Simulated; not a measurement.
# ZnTe2H2: complex band structure, part 2 of 2

Wanted: the relaxed cell of ZnTe2H2, its band edges and its decay constants. It is built by putting Zn for Cd, Te for O in the CdH2O2 structure of space group P-3m1, with the volume rescaled by atomic radii. The parent structure comes from the Materials Project.

PBE DFT, plane waves, PAW files (the session's first sound run).

So far, gap on path (eV): step 3 (band edges) 0.633.

The structure was built from a prototype and need not be the compound's stable phase.

## (7) Band edges at another level, cutoff 500 eV

This step: r2SCAN DFT, plane waves, PAW files.

The edges again with r2SCAN, at the same atoms. Against that run the cutoff is 500 eV against 420.

Contents of input.yaml:

```yaml
crystal:
  lattice:
    - [4.4546847078, 0.0, 0.0]
    - [-2.2273423539, 3.8578701228, 0.0]
    - [0.0, 0.0, 7.4792715871]
  atoms:
    - { symbol: Zn, position: [0.0, 0.0, 0.0] }
    - { symbol: H, position: [0.6666666667, 0.3333333333, 0.5940758743] }
    - { symbol: H, position: [0.3333333333, 0.6666666667, 0.4059241257] }
    - { symbol: Te, position: [0.6666666667, 0.3333333333, 0.8195866043] }
    - { symbol: Te, position: [0.3333333333, 0.6666666667, 0.1804133957] }
kpoints:
  mp_grid: { grid: [6, 6, 4] }
  band_path: { path: [VBM, CBM], npoints: 30 }
scf:
  occupations: { method: fixed }
hamiltonian:
  xc: r2scan
output:
  eigenvalues: true
```

Started as:

```sh
$ dft run input.yaml --threads 2 --pin off --max-ram 4096MiB --backend cpu --events-out ev --progress --plain --runs-dir out
```

Run time: 23 s. Hardware: 2 threads of Arm Neoverse V2, shared host; peak memory 0.67 GiB.

Numbers from this step:

| Item | Value |
| --- | --- |
| free energy | -17346.7460 eV |
| Fermi energy | 4.034 eV |
| gap on the k-mesh | 1.132 eV |
| gap on path | 1.127 eV, by band count; negative where bands overlap |
| direct gap on path | 1.626 eV |

Electronic bands along the path, in eV, zero at the Fermi level (highest filled level under fixed occupations); v1 is the highest filled band, c1 the lowest empty one:

```csv
point,v4,v3,v2,v1,c1,c2,c3,c4
VBM,-3.02,-1.86,-1.80,0.01,2.20,3.03,4.46,5.15
halfway,-1.91,-1.24,-0.93,-0.11,2.02,3.13,3.59,5.08
CBM,-0.59,-0.59,-0.51,-0.51,1.13,2.66,3.66,5.00
```

The searched edges give 1.13 eV, against 1.13 eV on the mesh.

## (8) Complex bands at another level, cutoff 500 eV

This step: r2SCAN DFT, plane waves, PAW files; complex bands by layer matching along the plane's normal.

The complex bands at that level, over its own gap, at (0, 0) and (0, 0.2865).

Contents of input.yaml:

```yaml
crystal:
  lattice:
    - [4.454684708, 0.0, 0.0]
    - [2.227342354, 3.857870123, 0.0]
    - [0.0, 0.0, 7.479271587]
  atoms:
    - { symbol: Zn, position: [0.0, 0.0, 0.0] }
    - { symbol: H, position: [0.3333333333, 0.3333333333, 0.5940758743] }
    - { symbol: H, position: [0.6666666667, 0.6666666667, 0.4059241257] }
    - { symbol: Te, position: [0.3333333333, 0.3333333333, 0.8195866043] }
    - { symbol: Te, position: [0.6666666667, 0.6666666667, 0.1804133957] }
kpoints:
  mp_grid: { grid: [6, 6, 4] }
scf:
  occupations: { method: fixed }
hamiltonian:
  xc: r2scan
output:
  eigenvalues: true
  transmission:
    leads: [[0, 0]]
    kpoints: [[0.0, 0.0], [0.0, 0.2865]]
    e_range: [-1.0, 2.13]
    de: 0.05
```

Elapsed: 27 s, on 2 threads; peak memory 0.84 GiB; 53 s of CPU time.

Numbers from this step:

```
level to which the leads are filled                       : 0.5662 eV from the Fermi level
decay constant at the filling level, zone centre          : 0.2151 Å⁻¹
decay constant at the filling level, slowest listed point : 0.2151 Å⁻¹
```

K parallel (0, 0); values up to 1.5 1/Å, a degenerate pair printed once or twice; energies at which all values exceed this have no row. Im kz of the slowest decaying states against energy, zero at the highest filled level on the SCF mesh:

```csv
energy (eV),decay 1 (Å⁻¹),decay 2 (Å⁻¹),decay 3 (Å⁻¹),decay 4 (Å⁻¹)
-1.000,0.303,0.749,0.949,0.962
-0.800,0.301,0.611,0.909,0.926
-0.600,0.148,0.297,0.827,0.902
-0.400,0.291,0.660,0.877,1.29
-0.200,0.282,0.759,0.852,1.26
0.000,0.270,0.803,0.826,1.23
0.200,0.254,0.798,0.827,1.21
0.400,0.234,0.770,0.842,1.18
0.600,0.208,0.741,0.850,1.15
0.800,0.171,0.710,0.854,1.12
1.000,0.113,0.677,0.854,1.09
1.200,0.642,0.852,1.06,-
1.400,0.604,0.847,1.03,-
1.600,0.563,0.821,0.861,1.00
1.800,0.517,0.798,0.868,0.970
2.000,0.135,0.464,0.778,0.870
```

K parallel (0, 0.2865); values up to 1.5 1/Å, a degenerate pair printed once or twice; energies at which all values exceed this have no row. Im kz of the slowest decaying states against energy, zero at the highest filled level on the SCF mesh:

```csv
energy (eV),decay 1 (Å⁻¹),decay 2 (Å⁻¹),decay 3 (Å⁻¹),decay 4 (Å⁻¹)
-1.00,0.347,0.367,0.484,0.977
-0.90,0.356,0.373,0.477,0.965
-0.75,0.368,0.380,0.462,0.947
-0.65,0.374,0.383,0.447,0.934
-0.50,0.382,0.386,0.415,0.915
-0.40,0.385,0.386,0.387,0.903
-0.25,0.317,0.387,0.391,0.884
-0.15,0.232,0.386,0.393,0.871
0.00,0.384,0.396,0.851,1.38
0.10,0.253,0.381,0.397,0.838
0.25,0.355,0.376,0.397,0.818
0.35,0.371,0.394,0.397,0.804
0.50,0.363,0.396,0.436,0.784
0.60,0.357,0.394,0.458,0.770
0.75,0.345,0.391,0.483,0.748
0.85,0.337,0.388,0.496,0.734
1.00,0.322,0.383,0.513,0.712
1.10,0.310,0.378,0.522,0.697
1.25,0.291,0.371,0.533,0.674
1.35,0.275,0.365,0.540,0.659
1.50,0.247,0.354,0.547,0.636
1.60,0.224,0.345,0.551,0.620
1.75,0.177,0.329,0.556,0.597
1.85,0.129,0.316,0.559,0.581
2.00,0.292,0.558,0.561,1.16
2.10,0.272,0.543,0.562,1.15
```

At the listed wavevectors the last open channel is at +0.00 eV and the next at +1.15 eV on the grid. At +0.55 eV, the grid energy nearest the filling level (the middle of the gap on the SCF mesh), the slowest state at the listed wavevectors decays with κ = 0.215 Å⁻¹, its amplitude falling by e over 4.6 Å; the first such run, plane (001), gave 0.171 Å⁻¹ over as many of its listed wavevectors.

## (9) Summary of results

```
band gap                                         : 0.633 eV
least decay constant at mid-gap, normal to (001) : 0.171 Å⁻¹
least decay constant at mid-gap, normal to (100) : 0.0754 Å⁻¹
least decay constant on a mesh, normal to (001)  : 0.167 Å⁻¹
least decay constant, r2SCAN                     : 0.215 Å⁻¹
```

**Reading.** With PBE, the slowest decay at the wavevectors tried is κ = 0.0754 Å⁻¹, normal to (100). Through such a film the transmission near mid-gap falls as exp(−2κd), a factor of ten every 15 Å. The decay depends on direction: 2.3 times faster normal to (001). A free electron under a barrier of half the gap would need a mass of 0.068 mₑ to decay at this rate. With r2SCAN the gap goes from 0.633 to 1.13 eV and the decay constant, over the first 2 listed wavevectors, from 0.171 to 0.215 Å⁻¹. The compound is made up by substitution; its stability against other phases and against distortions of the cell's symmetry was not tested. A semilocal functional narrows gaps, while spin-orbit coupling, left out here, narrows them in compounds of heavy elements, so the error in κ can go either way.

[Logs are printed without paths, hosts, clocks, repeated set-up lines and the standing remarks that a program may print on its own settings, such as how far it seeks lower states.]

[Hosts, paths, dates, database ids (printed as entryN), source tags and the programs' standing remarks are cut or masked in the printed files.]

[New means built here by substitution; the compound itself may be known and measured.]
